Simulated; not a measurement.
# Simulated STM of Cr monolayer on V(100), started ferromagnetic, part 2 of 3

What would an STM show on Cr monolayer on V(100), started ferromagnetic at several biases?

Plane-wave DFT, PBE, built-in PAW (the session's first sound run).

So far. Step 2 (Relaxation): The work function of the upper face is 3.72 eV.

**3. Band densities for the images**

This step: plane-wave DFT, PBE, built-in PAW; Tersoff-Hamann images.

In the Tersoff-Hamann model the current follows the density of the states between the Fermi level and the bias, at the tip's place. That density is a faint tail, so the mesh is dense, empty bands are added and converged tightly, and narrow windows give the spectrum.

The input, input.yaml:

```yaml
crystal:
  lattice:
    - [4.2709249584, 0.0, 0.0]
    - [0.0, 4.2709249584, 0.0]
    - [0.0, 0.0, 24.4670980392]
  atoms:
    - { symbol: V, position: [0.0, 0.5, 0.347405319] }
    - { symbol: V, position: [0.5, 0.0, 0.347405319] }
    - { symbol: V, position: [0.0, 0.0, 0.4091208522] }
    - { symbol: V, position: [0.5, 0.5, 0.4091208522] }
    - { symbol: V, position: [0.0, 0.5, 0.467828614] }
    - { symbol: V, position: [0.5, 0.0, 0.467828614] }
    - { symbol: V, position: [0.0, 0.0, 0.5295937279] }
    - { symbol: V, position: [0.5, 0.5, 0.5295937279] }
    - { symbol: V, position: [0.0, 0.5, 0.5917726428] }
    - { symbol: V, position: [0.5, 0.0, 0.5917726428] }
    - { symbol: Cr, position: [0.0, 0.0, 0.6440301779], spin: 3.0 }
    - { symbol: Cr, position: [0.5, 0.5, 0.6440301779], spin: 3.0 }
magnetization:
  spin_polarized: true
kpoints:
  mp_grid: { grid: [14, 14, 1] }
hamiltonian:
  xc: pbe
scf:
  occupations: { method: fermi_dirac, width: 0.05 }
  convergence: { dr2_threshold: 1.0e-09 }
  n_extra_bands: 25
efield:
  axis: 3
  dipole_correction: true
  ramp_position: 0.97
  ramp_width: 0.06
output:
  band_densities:
    - { e_range: [-0.3, 0] }
    - { e_range: [-1.0, 0] }
    - { e_range: [-2.0, 0] }
    - { e_range: [0, 0.3] }
    - { e_range: [0, 1.0] }
    - { e_range: [0, 2.0] }
    - { e_range: [-2.0, -1.8] }
    - { e_range: [-1.8, -1.6] }
    - { e_range: [-1.6, -1.4] }
    - { e_range: [-1.4, -1.2] }
    - { e_range: [-1.2, -1.0] }
    - { e_range: [-1.0, -0.8] }
    - { e_range: [-0.8, -0.6] }
    - { e_range: [-0.6, -0.4] }
    - { e_range: [-0.4, -0.2] }
    - { e_range: [-0.2, 0.0] }
    - { e_range: [0.0, 0.2] }
    - { e_range: [0.2, 0.4] }
    - { e_range: [0.4, 0.6] }
    - { e_range: [0.6, 0.8] }
    - { e_range: [0.8, 1.0] }
    - { e_range: [1.0, 1.2] }
    - { e_range: [1.2, 1.4] }
    - { e_range: [1.4, 1.6] }
    - { e_range: [1.6, 1.8] }
    - { e_range: [1.8, 2.0] }
  band_residual_tolerance: 0.0001
  dos: { projected: true, e_range: [-5, 4] }
  write_potential: true
  write_density: true
  volumetric_format: npy
```

Command:

```bash
$ dft run input.yaml --threads 4 --pin off --max-ram 6144MiB --backend cpu --events-out ev --progress --plain --runs-dir out
```

Numbers of over 12 decimals in the logs are rounded to 6 here.

The log of the run:

```text
[...]
Crystal: 12 atoms, lattice volume = 446.299 Å³
Basis set: ecut = 420 eV, 8665 PW (Γ)
Bands: 104, of which v1, the nominal top of the filled ones, is band 79 counted from 1 (78 counted from 0)
Symmetry: 16 space group operations
k-points: 36 of 196
[...]
Starting moments: Σ|m| = 6 μB on 2 of 12 sites
[...]
SCF iter   1: F=—  HF=-35878.085177 eV  |F-HF|=—  |Δ(HF+E_count)|=         —  Δρ=9.71e-2 (↑9.71e-2 ↓5.33e-2)  dr2=4.21e2  dr2_m=3.77e0  M=2.785 μB ∫|m|=3.314 μB  β_m=0.56  ethr=3.10e-3  p=0.000 e·Å  D=8.54e-7 V/Å  ΔV_dip=-0.00 eV  dr2_dipole=1.06e-1  V_vac-E_F(+/−)=9.05/9.05 eV  ⟨swp⟩=10.0  Hψ=36980  notcnv=0  defer=5
[...]
SCF iter  30: F=-35873.399923 eV  HF=-35873.399923 eV  |F-HF|=2.84e-10  |Δ(HF+E_count)|=  5.09e-11  Δρ=6.69e-8 (↑5.62e-8 ↓6.69e-8)  dr2=4.35e-10  dr2_m=6.10e-13  M=2.555 μB ∫|m|=7.210 μB  ethr=1.00e-12  p=0.012 e·Å  D=5.00e-3 V/Å  ΔV_dip=-0.12 eV  dr2_dipole=6.72e-14  V_vac-E_F(+/−)=3.72/3.84 eV  ⟨swp⟩=2.3  Hψ=17583  notcnv=0
SCF 1 converged in 30 iterations: F = -35873.399923 eV  dr2 = 4.35e-10
[...]
Symmetry: 8 space group operations
[...]
SCF iter   1: F=—  HF=-35873.399923 eV  |F-HF|=—  |Δ(HF+E_count)|=         —  Δρ=6.71e-8 (↑5.65e-8 ↓6.71e-8)  dr2=4.38e-10  dr2_m=6.07e-13  M=2.555 μB ∫|m|=7.210 μB  ethr=1.00e-12  p=0.012 e·Å  D=5.00e-3 V/Å  ΔV_dip=-0.12 eV  dr2_dipole=6.30e-14  V_vac-E_F(+/−)=3.72/3.84 eV  ⟨swp⟩=1.6  Hψ=35713  notcnv=0
efield: sawtooth ramp at fractional position 0.9700 (kept from the solve that this one continues, or follows in the run), width 0.0600; the density the first Hamiltonian is built on has a dipole p = 0.012 e·Å; the dipole correction subtracts the counter field D = 5.00e-3 V/Å, which shifts the + side's vacuum level by -0.12 eV against the − side's; the planar-averaged density in the ramp window peaks in size at 7.5e-6 e/Å³
[...]
SCF iter   2: F=—  HF=-35873.399923 eV  |F-HF|=—  |Δ(HF+E_count)|=   2.12e-8  Δρ=3.45e-6 (↑3.45e-6 ↓3.16e-6)  dr2=1.16e-6  dr2_m=6.65e-10  M=2.555 μB ∫|m|=7.210 μB  β_m=0.30  ethr=1.00e-12  p=0.012 e·Å  D=5.00e-3 V/Å  ΔV_dip=-0.12 eV  dr2_dipole=1.45e-8  V_vac-E_F(+/−)=3.72/3.84 eV  ⟨swp⟩=5.9  Hψ=19389  notcnv=0
[...]
SCF iter   5: F=-35873.399923 eV  HF=-35873.399923 eV  |F-HF|=4.37e-10  |Δ(HF+E_count)|=  6.11e-10  Δρ=1.26e-7 (↑1.26e-7 ↓9.74e-8)  dr2=4.36e-10  dr2_m=2.36e-11  M=2.555 μB ∫|m|=7.210 μB  ethr=1.00e-12  p=0.012 e·Å  D=5.00e-3 V/Å  ΔV_dip=-0.12 eV  dr2_dipole=1.52e-10  V_vac-E_F(+/−)=3.72/3.84 eV  ⟨swp⟩=1.1  Hψ=16215  notcnv=0
SCF 2 converged in 5 iterations: F = -35873.399923 eV  dr2 = 4.36e-10
WARN: the run takes no state from an SCF along what the orbitals of the run's state read of its open shells (or to have them read: on a GPU, or by another smearing), with 8 of the crystal's symmetry operations given up: the memory left no room for the minimisation of its SCF, so that no field was tried
[...]
NSCF: frozen V_eff on 36 k-points
[...]
SCF converged after 30 iterations
an eigenvalue changed by more than its tolerance at an iteration that met the thresholds in force, so the SCF went on 2 times, its first undamped step at iteration 26: the last check found none over its tolerance
Magnetization: 2.5552 μB (80.2776 up, 77.7224 down)
Absolute magnetization: 7.2242 μB (∫|ρ↑−ρ↓|, with the PAW one-centre terms)
[...]
Per-site moments (μB) at R_I (Å): [(0.102818, 1.078851), (0.102818, 1.078851), (-0.108261, 1.061614), (-0.108261, 1.061614), (-0.00891842, 1.061614), (-0.00891842, 1.061614), (-0.184937, 1.079140), (-0.184937, 1.079140), (-0.645046, 1.026702), (-0.645046, 1.026702), (2.016514, 1.026702), (2.016514, 1.026702)]
Free energy (F): -35873.399923 eV
[...]
Internal energy: -35873.277216 eV  (E = F + TS)
E sigma→0 (E₀):  -35873.338569 eV
Entropy (-TS):   -0.122707 eV (-10.226 meV/atom)
Fermi energy:    3.730714 eV
Dipole field:    D = 0.004999 V/Å  (p = 0.012328 e·Å, saw-weighted, corrected)
Work function:   Φ+ = 3.7216 eV   Φ− = 3.8439 eV
[...]
--- Band table (eV; the first three rows and the last of 72) ---
  k-point 0 ↑: bands = [... 75 lower, 3.4792, 3.6406, 3.7348, 3.7348, 3.9990, 3.9990, 4.1575, 4.1575, ... 21 higher]
  k-point 1 ↑: bands = [... 75 lower, 3.4365, 3.6232, 3.6547, 3.6849, 3.9559, 4.0003, 4.0665, 4.1006, ... 21 higher]
  k-point 2 ↑: bands = [... 75 lower, 3.4400, 3.5402, 3.5468, 3.5764, 3.8766, 3.9686, 3.9911, 4.0274, ... 21 higher]
  k-point 35 ↓: bands = [... 75 lower, 3.3259, 3.9410, 3.9410, 4.1132, 4.1132, 4.2896, 4.2896, 4.3219, ... 21 higher]
--- Band densities, each state counted as filled ---
  window                                       electrons  max residual (eV)  cut levels
  e_range: [-0.3, 0]                 2.479592 + 2.387755             2.4e-6           0
  e_range: [-1, 0]                 10.795918 + 10.484694             2.8e-6           0
  e_range: [-2, 0]                 20.433673 + 18.566327             2.9e-6           0
  e_range: [0, 0.3]                  3.367347 + 2.219388             1.1e-5           0
  e_range: [0, 1]                    8.739796 + 7.760204             4.9e-5           0
  e_range: [0, 2]                  17.127551 + 18.096939             4.7e-6           0
  e_range: [-2, -1.8]                1.061224 + 0.979592             2.9e-6           0
  e_range: [-1.8, -1.6]              1.744898 + 0.897959             2.9e-6           0
  e_range: [-1.6, -1.4]              2.270408 + 1.198980             2.8e-6           0
  e_range: [-1.4, -1.2]              2.234694 + 2.698980             2.8e-6           0
  e_range: [-1.2, -1]                2.326531 + 2.306122             2.8e-6           0
  e_range: [-1, -0.8]                3.051020 + 2.147959             2.8e-6           0
  e_range: [-0.8, -0.6]              1.928571 + 2.285714             2.8e-6           0
  e_range: [-0.6, -0.4]              2.397959 + 2.295918             2.1e-6           0
  e_range: [-0.4, -0.2]              1.658163 + 2.469388             2.2e-6           0
  e_range: [-0.2, 0]                 1.760204 + 1.285714             2.4e-6           0
  e_range: [0, 0.2]                  1.969388 + 1.270408             8.0e-6           0
  e_range: [0.2, 0.4]                2.622449 + 1.816327             1.1e-5           0
  e_range: [0.4, 0.6]                1.326531 + 1.586735             4.8e-5           0
  e_range: [0.6, 0.8]                1.428571 + 1.494898             4.9e-5           0
  e_range: [0.8, 1]                  1.392857 + 1.591837             3.8e-5           0
  e_range: [1, 1.2]                  0.551020 + 1.765306             3.4e-5           0
  e_range: [1.2, 1.4]                1.479592 + 1.214286             3.1e-5           0
  e_range: [1.4, 1.6]                2.270408 + 2.147959             4.6e-5           0
  e_range: [1.6, 1.8]                1.908163 + 2.357143             2.9e-6           0
  e_range: [1.8, 2]                  2.178571 + 2.852041             4.7e-6           0
```

Wall time 17 min (4 threads of Arm Neoverse N1, shared host); peak memory 3.6 GiB.

This step gave:

- energy at zero smearing: -35873.3386 eV
- total moment: 2.555 μB
- work function, lower face: 3.844 eV
- dipole along the normal: 0.01233 e·Å
- decay constant at -0.3 V: 0.9817 Å⁻¹
- decay constant at -1 V: 1.017 Å⁻¹
- decay constant at -2 V: 1.062 Å⁻¹
- decay constant at +0.3 V: 0.9535 Å⁻¹
- decay constant at +1 V: 0.9240 Å⁻¹
- decay constant at +2 V: 0.8919 Å⁻¹
- step between the vacuum levels: -0.1223 eV

Tip height over the top atom over a1 and a2. Constant current at the density 2.727e-04 e/Å^3, sample bias +0.3 V.

Values in Å, 12 rows by 16 columns, each cell a mean:
```
3.015 3.014 3.010 3.005 2.999 2.992 2.986 2.982 2.982 2.984 2.989 2.995 3.002 3.007 3.012 3.015
3.011 3.009 3.007 3.004 3.000 2.995 2.991 2.988 2.988 2.989 2.993 2.997 3.002 3.005 3.008 3.010
3.002 3.002 3.002 3.002 3.001 3.000 2.999 2.997 2.997 2.998 2.999 3.000 3.001 3.002 3.002 3.002
2.993 2.995 2.997 2.999 3.002 3.004 3.005 3.006 3.006 3.005 3.004 3.003 3.001 2.998 2.996 2.994
2.985 2.987 2.991 2.996 3.002 3.006 3.010 3.012 3.013 3.011 3.008 3.004 2.999 2.994 2.989 2.985
2.981 2.983 2.988 2.994 3.002 3.008 3.012 3.015 3.016 3.014 3.010 3.005 2.998 2.991 2.985 2.981
2.982 2.984 2.989 2.995 3.002 3.007 3.012 3.015 3.015 3.014 3.010 3.005 2.999 2.992 2.986 2.982
2.988 2.989 2.993 2.997 3.002 3.005 3.008 3.010 3.011 3.009 3.007 3.004 3.000 2.995 2.991 2.988
2.997 2.998 2.999 3.000 3.001 3.002 3.002 3.002 3.002 3.002 3.002 3.002 3.001 3.000 2.999 2.997
3.006 3.005 3.004 3.003 3.001 2.998 2.996 2.994 2.993 2.995 2.997 2.999 3.002 3.004 3.005 3.006
3.013 3.011 3.008 3.004 2.999 2.994 2.989 2.985 2.985 2.987 2.991 2.996 3.002 3.006 3.010 3.012
3.016 3.014 3.010 3.005 2.998 2.991 2.985 2.981 2.981 2.983 2.988 2.994 3.002 3.008 3.012 3.015
```
Columns: a1 from 0 to 0.967; rows upwards: a2 from 0 to 0.967.

Tip height over the top atom over a1 and a2. Constant current at the density 1.130e-04 e/Å^3, sample bias +1 V, tip polarisation 0.4 along the up spin.

Values in Å, 12 rows by 16 columns, each cell a mean:
```
4.518 4.516 4.512 4.505 4.498 4.492 4.486 4.482 4.482 4.484 4.488 4.495 4.502 4.508 4.514 4.517
4.512 4.511 4.508 4.504 4.499 4.494 4.490 4.488 4.487 4.489 4.492 4.496 4.501 4.506 4.510 4.512
4.503 4.503 4.502 4.501 4.499 4.499 4.498 4.497 4.497 4.497 4.498 4.499 4.500 4.501 4.502 4.503
4.493 4.494 4.496 4.498 4.500 4.503 4.505 4.507 4.507 4.506 4.504 4.502 4.499 4.497 4.495 4.493
4.485 4.486 4.490 4.495 4.501 4.507 4.512 4.514 4.515 4.513 4.510 4.505 4.498 4.493 4.488 4.485
4.481 4.483 4.488 4.494 4.502 4.509 4.514 4.518 4.519 4.517 4.512 4.506 4.498 4.491 4.485 4.481
4.482 4.484 4.488 4.495 4.502 4.508 4.514 4.517 4.518 4.516 4.512 4.505 4.498 4.492 4.486 4.482
4.487 4.489 4.492 4.496 4.501 4.506 4.510 4.512 4.512 4.511 4.508 4.504 4.499 4.494 4.490 4.488
4.497 4.497 4.498 4.499 4.500 4.501 4.502 4.503 4.503 4.503 4.502 4.501 4.499 4.499 4.498 4.497
4.507 4.506 4.504 4.502 4.499 4.497 4.495 4.493 4.493 4.494 4.496 4.498 4.500 4.503 4.505 4.507
4.515 4.513 4.510 4.505 4.498 4.493 4.488 4.485 4.485 4.486 4.490 4.495 4.501 4.507 4.512 4.514
4.519 4.517 4.512 4.506 4.498 4.491 4.485 4.481 4.481 4.483 4.488 4.494 4.502 4.509 4.514 4.518
```
Columns: a1 from 0 to 0.967; rows upwards: a2 from 0 to 0.967.

Tip height over the top atom over a1 and a2. Constant current at the density 2.247e-04 e/Å^3, sample bias +2 V.

Ten even steps from '0' (4.477 Å) to '9' (4.521 Å), each cell a mean:
```
999987654321100000112345678999
999887654322110001122345678899
888777654432211111223445677788
777766554443333233334445566777
666655555444444444444455555666
444444555555555555555555544444
333334445566667776666554443333
222233445667778887776654433222
011123345677889998877654332111
000112345678899999887654321100
000012345678999999987654321000
000112345678999999987654321100
001122345678899999887654322110
111223445677788888777654432211
233334445566777777766554443333
444444455555666666655555444444
555555555544444444444555555555
776666554443333333334445566667
887776654433222222233445667778
998877654332111011123345677889
999887654321100000112345678899
999987654321000000012345678999
```
Columns: a1 from 0 to 0.967; rows upwards: a2 from 0 to 0.967.

Tip height over the top atom over a1 and a2. Constant current at the density 2.858e-04 e/Å^3, sample bias -0.3 V, tip polarisation 0.4 along the up spin.

Ten even steps from '0' (2.968 Å) to '9' (3.020 Å), each cell a mean:
```
999988765432100000123456788999
999988765543211111234556788999
888888766543322222334566788888
888777776655443334455667777788
677777776666555555566667777777
555566667776666666667776666555
444455667777777777777776655444
223345567788888888888776554332
111234556788999999988765543211
001123456788999999988765432110
000123456788999999988765432100
000123456788999999988765432100
111234556788999999988765543211
222334566788888888888766543322
334455667777788888777776655443
555566667777777677777776666555
666667776666555555566667776666
777777776655444444455667777777
888888776544332223344567788888
999988765543211111234556788999
999988765432110001123456788999
999988765432100000123456788999
```
Columns: a1 from 0 to 0.967; rows upwards: a2 from 0 to 0.967.

Density over a1 and a2. Constant height 4.5 Å over the top atom, sample bias +2 V.

Values in units of 1e-4 e/Å³, 12 rows by 16 columns, each cell a mean:
```
2.3 2.3 2.3 2.3 2.2 2.2 2.2 2.2 2.2 2.2 2.2 2.2 2.3 2.3 2.3 2.3
2.3 2.3 2.3 2.3 2.2 2.2 2.2 2.2 2.2 2.2 2.2 2.2 2.3 2.3 2.3 2.3
2.3 2.3 2.3 2.3 2.2 2.2 2.2 2.2 2.2 2.2 2.2 2.2 2.2 2.3 2.3 2.3
2.2 2.2 2.2 2.2 2.3 2.3 2.3 2.3 2.3 2.3 2.3 2.3 2.2 2.2 2.2 2.2
2.2 2.2 2.2 2.2 2.3 2.3 2.3 2.3 2.3 2.3 2.3 2.3 2.2 2.2 2.2 2.2
2.2 2.2 2.2 2.2 2.3 2.3 2.3 2.3 2.3 2.3 2.3 2.3 2.2 2.2 2.2 2.2
2.2 2.2 2.2 2.2 2.3 2.3 2.3 2.3 2.3 2.3 2.3 2.3 2.2 2.2 2.2 2.2
2.2 2.2 2.2 2.2 2.3 2.3 2.3 2.3 2.3 2.3 2.3 2.3 2.2 2.2 2.2 2.2
2.2 2.2 2.2 2.2 2.2 2.3 2.3 2.3 2.3 2.3 2.3 2.3 2.2 2.2 2.2 2.2
2.3 2.3 2.3 2.3 2.2 2.2 2.2 2.2 2.2 2.2 2.2 2.2 2.3 2.3 2.3 2.3
2.3 2.3 2.3 2.3 2.2 2.2 2.2 2.2 2.2 2.2 2.2 2.2 2.3 2.3 2.3 2.3
2.3 2.3 2.3 2.3 2.2 2.2 2.2 2.2 2.2 2.2 2.2 2.2 2.3 2.3 2.3 2.3
```
Columns: a1 from 0 to 0.967; rows upwards: a2 from 0 to 0.967.

Table of local density of states 4 A over the top atom by energy, zero at the Fermi level; values in e/(Å³ eV):

```
energy (eV)  mean over the cell  over the first top atom  over the second top atom  over Cr (atom 11)  over V (atom 9)
      -1.90              6.7e-6                   5.8e-6                    5.8e-6             5.8e-6           7.5e-6
      -1.70              7.9e-6                   6.4e-6                    6.4e-6             6.4e-6           9.0e-6
      -1.50              1.8e-5                   1.8e-5                    1.8e-5             1.8e-5           1.9e-5
      -1.30              2.5e-5                   2.5e-5                    2.5e-5             2.5e-5           2.6e-5
      -1.10              3.9e-5                   3.7e-5                    3.7e-5             3.7e-5           4.0e-5
      -0.90              4.2e-5                   4.1e-5                    4.1e-5             4.1e-5           4.3e-5
      -0.70              3.0e-5                   2.9e-5                    2.9e-5             2.9e-5           3.1e-5
      -0.50              4.0e-5                   3.7e-5                    3.7e-5             3.7e-5           4.2e-5
      -0.30              9.3e-5                   9.1e-5                    9.1e-5             9.1e-5           9.5e-5
      -0.10              1.3e-4                   1.3e-4                    1.3e-4             1.3e-4           1.3e-4
       0.10              1.6e-4                   1.6e-4                    1.6e-4             1.6e-4           1.6e-4
       0.30              1.3e-4                   1.2e-4                    1.2e-4             1.2e-4           1.3e-4
       0.50              1.8e-4                   1.8e-4                    1.8e-4             1.8e-4           1.8e-4
       0.70              7.5e-4                   7.8e-4                    7.8e-4             7.8e-4           7.2e-4
       0.90              2.8e-4                   3.1e-4                    3.1e-4             3.1e-4           2.4e-4
       1.10              2.1e-4                   2.2e-4                    2.2e-4             2.2e-4           2.0e-4
       1.30              1.8e-4                   2.0e-4                    2.0e-4             2.0e-4           1.7e-4
       1.50              1.5e-4                   1.7e-4                    1.7e-4             1.7e-4           1.3e-4
       1.70              2.6e-4                   2.9e-4                    2.9e-4             2.9e-4           2.4e-4
       1.90              4.7e-4                   5.3e-4                    5.3e-4             5.3e-4           4.2e-4
```

Table of spin polarisation of the vacuum states at 4 A by energy, zero at the Fermi level:

```csv
energy (eV),mean over the cell,over the first top atom,over the second top atom,over Cr (atom 11),over V (atom 9)
-1.90,-0.195,-0.365,-0.365,-0.365,-0.0784
-1.70,0.417,0.358,0.358,0.358,0.444
-1.50,0.815,0.847,0.847,0.847,0.786
-1.30,0.807,0.849,0.849,0.849,0.767
-1.10,0.813,0.879,0.879,0.879,0.747
-0.90,0.825,0.878,0.878,0.878,0.769
-0.70,0.620,0.701,0.701,0.701,0.530
-0.50,0.0517,0.0934,0.0934,0.0934,-0.00376
-0.30,0.194,0.240,0.240,0.240,0.137
-0.10,0.596,0.638,0.638,0.638,0.549
0.10,0.708,0.740,0.740,0.740,0.671
0.30,0.740,0.804,0.804,0.804,0.676
0.50,0.779,0.875,0.875,0.875,0.681
0.70,-0.541,-0.509,-0.509,-0.509,-0.577
0.90,0.0757,0.161,0.161,0.161,-0.0287
1.10,-0.684,-0.626,-0.626,-0.626,-0.745
1.30,-0.706,-0.660,-0.660,-0.660,-0.761
1.50,-0.685,-0.615,-0.615,-0.615,-0.774
1.70,-0.786,-0.742,-0.742,-0.742,-0.840
1.90,-0.806,-0.794,-0.794,-0.794,-0.829
```

States from 0 to 0.3 eV. The planar mean of the window's density by height over the top atom:

| height over the top atom (Å) | planar mean of the window's density (e/Å³) |
| --- | --- |
| 1.50 | 0.00350 |
| 1.75 | 0.00238 |
| 2.00 | 0.00158 |
| 2.25 | 0.00103 |
| 2.50 | 6.7e-4 |
| 2.75 | 4.3e-4 |
| 3.00 | 2.7e-4 |
| 3.25 | 1.7e-4 |
| 3.50 | 1.1e-4 |
| 3.75 | 6.8e-5 |
| 4.00 | 4.2e-5 |
| 4.25 | 2.6e-5 |
| 4.50 | 1.6e-5 |
| 4.75 | 9.8e-6 |
| 5.00 | 6.0e-6 |
| 5.25 | 3.6e-6 |
| 5.50 | 2.2e-6 |
| 5.75 | 1.3e-6 |
| 6.00 | 8.0e-7 |
| 6.25 | 4.8e-7 |
| 6.50 | 2.9e-7 |
| 6.75 | 1.7e-7 |
| 7.00 | 1.0e-7 |

Projected DOS per atom over height of the atomic layer and energy from the Fermi level. Layers: V2 V2 V2 V2 V2 Cr2 from below.

Ten even steps from '_' (0.10 states/eV) to '@' (4.18 states/eV), each cell a mean:
```
--++******==
====--======
**--....::::
::..__....==
==........==
@@::::::..::
++::..--..::
==::--------
==--==----==
======--==**
==========++
--::..::::==
..::....::--
--==------==
::::::::::::
__..::::::::
__........__
____________
____________
____________
____________
____________
```
Columns: height of the atomic layer (Å) from 8.5 to 15.8 (not evenly spaced); rows upwards: energy from the Fermi level (eV) from -4.97 to 2.17.

Site moment by atom:

| atom | site moment (μB) |
| --- | --- |
| V1 | 0.10 |
| V2 | 0.10 |
| V3 | -0.11 |
| V4 | -0.11 |
| V5 | -0.01 |
| V6 | -0.01 |
| V7 | -0.18 |
| V8 | -0.18 |
| V9 | -0.65 |
| V10 | -0.65 |
| Cr11 | 2.02 |
| Cr12 | 2.02 |

Spin density in the ca plane at fractional y = 0.000, with atoms of V and Cr within 0.2 Å of it.

Values in e/Å³, 6 rows by 16 columns, each cell a mean:
```
 0.0  0.0  0.0  0.0  0.0  0.0 -0.1  0.0  0.8  0.4  0.0  0.0  0.0  0.0  0.0  0.0
 0.0  0.0  0.0  0.0  0.0  0.0  0.0 -0.1  0.0  0.0  0.0  0.0  0.0  0.0  0.0  0.0
 0.0  0.1  0.0  0.0  0.0  0.0  0.0 -0.4 -0.1  0.0  0.0  0.0  0.0  0.0  0.0  0.0
 0.0  0.0  0.0  0.0  0.0  0.0  0.0 -0.3 -0.1  0.0  0.0  0.0  0.0  0.0  0.0  0.0
 0.0  0.0  0.0  0.0  0.0  0.0  0.0  0.0  0.1  0.1  0.0  0.0  0.0  0.0  0.0  0.0
 0.0  0.0  0.0 -0.1  0.0 -0.1 -0.1  0.0  1.2  0.6  0.0  0.0  0.0  0.0  0.0  0.0
```
Columns run along c (16.0 Å, from fractional 0.29 to 0.94 of the cell), rows up along a (4.3 Å). Atoms in or near the plane, at fractional coordinates: V at (0.35, 0.50), V at (0.41, 0.00), V at (0.47, 0.50), V at (0.53, 0.00), V at (0.59, 0.50), Cr at (0.64, 0.00).

[end of part 2 of 3]

[Logs are printed without paths, hosts, clocks, repeated set-up lines and the standing remarks that a program may print on its own settings, such as how far it seeks lower states.]

[Hosts, paths, dates, database ids (printed as entryN), source tags and the programs' standing remarks are cut or masked in the printed files.]
